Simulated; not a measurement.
Two G0W0 runs on GaN (honeycomb monolayer).

The cell holds 2 atoms: 1 Ga and 1 N. Cell: a = 3.179 Å, b = 3.179 Å, c = 23.200 Å, α = 90.0°, β = 90.0°, γ = 120.0°. Vacuum lies along c.

```xyz
2
Lattice="3.1788 0.0000 0.0000 -1.5894 2.7529 0.0000 0.0000 0.0000 23.2000" Properties=species:S:1:pos:R:3
Ga    0.0000    1.8353   11.6000
N     1.5894    0.9176   11.6000
```

The structure was relaxed with PBEsol-D3(BJ). The runs that relaxed it are not among those shown.

The first (start PBEsol, 6×6×1 mesh, 299 empty bands, screening to 75 eV, PAW set soft_1 files; 8 threads of Arm Neoverse V1, shared host) gave, on its mesh: starting gap 2.35 eV, G0W0 gap 4.41 eV, mean of 1 + 4πα/V (set by the cell height) 1.56, 35 s.

Question: The second changes empty bands from 299 to 121 and screening cutoff (eV) from 75.0 to 41. What does it give?

It gave: starting gap 2.35 eV, G0W0 gap 4.27 eV, mean of 1 + 4πα/V (set by the cell height) 1.57, 8 s. The G0W0 gap moves by −0.14 eV, +0.00 eV from the start and −0.14 eV from the correction. Σc changes by +0.18 eV at the valence top and +0.05 eV at the conduction bottom, and Σx − Vxc between them by +0.00 eV.

Limits: not at the basis limit; coarse mesh for a sheet; no spin-orbit coupling.

[Paths, hosts, dates, memory and timing lines, banners, echoed tables and standing remarks are left out of the program output.]

[Logs are printed without paths, hosts, clocks, repeated set-up lines and the standing remarks that a program may print on its own settings, such as how far it seeks lower states.]

[Runs of the session that timed out or met a known fault of the program may be left out.]

[Cells called generated may have been cut or substituted from an entry of the Crystallography Open Database or the Materials Project.]

[Hosts, paths, dates, database ids (printed as entryN), source tags and the programs' standing remarks are cut or masked in the printed files.]
